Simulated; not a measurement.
Records of electronic-structure calculations.

### Ag(111) + 2 layers Au(111) / 5.0 Å vacuum / Ag(111): current against voltage

The cell holds 24 atoms: 22 Ag and 2 Au. Cell: a = 2.889 Å, b = 2.889 Å, c = 70.881 Å, α = 90.0°, β = 90.0°, γ = 120.0°. It derives from Ag and Au. Regions: left lead, 13 atoms (11 Ag and 2 Au); right lead, 11 atoms (11 Ag). Vacuum lies along c.

* method: plane-wave DFT, PBE, PAW files; density and current solved under bias between two reservoirs (Landauer), atoms on ideal sites (and 2 further levels or steps)
* program: unnamed code
* settings of one run: cutoff 420 eV, 8×8×1 k-mesh, Fermi-Dirac occupations, smearing width 0.1 eV, lead face Ag(111), overlayer Au(111), overlayer layers 2, gap 5 A, plane to plane
* cost: 2 runs, 18 min in all on 4 threads of Arm Neoverse V2, shared host (the runs of this entry)
* notes: The program’s warnings: xc potential rough in thin density. On every other k-point the current differs by up to 9.0 % (at 0.5 V), a sign, though no proof, that the mesh serves. Spin-orbit coupling is left out, which matters for Au.
* conductance at 0 V: 3.9e13 S/m²
* current density at -1 V: -2.97e13 A/m²
* current density at -0.5 V: -1.84e13 A/m²
* current density at 0.5 V: 1.91e13 A/m²
* current density at 1 V: 3.33e13 A/m²
* voltage drop at 1 V: 0.952 V

The junction passes 3.3e13 A/m² at 1 V and has a conductance of 3.9e13 S/m² at 0 V. With 0.036 G0 per surface cell the junction is in the tunnelling regime.

[Hosts, paths, dates, database ids (printed as entryN), source tags and the programs' standing remarks are cut or masked in the printed files.]
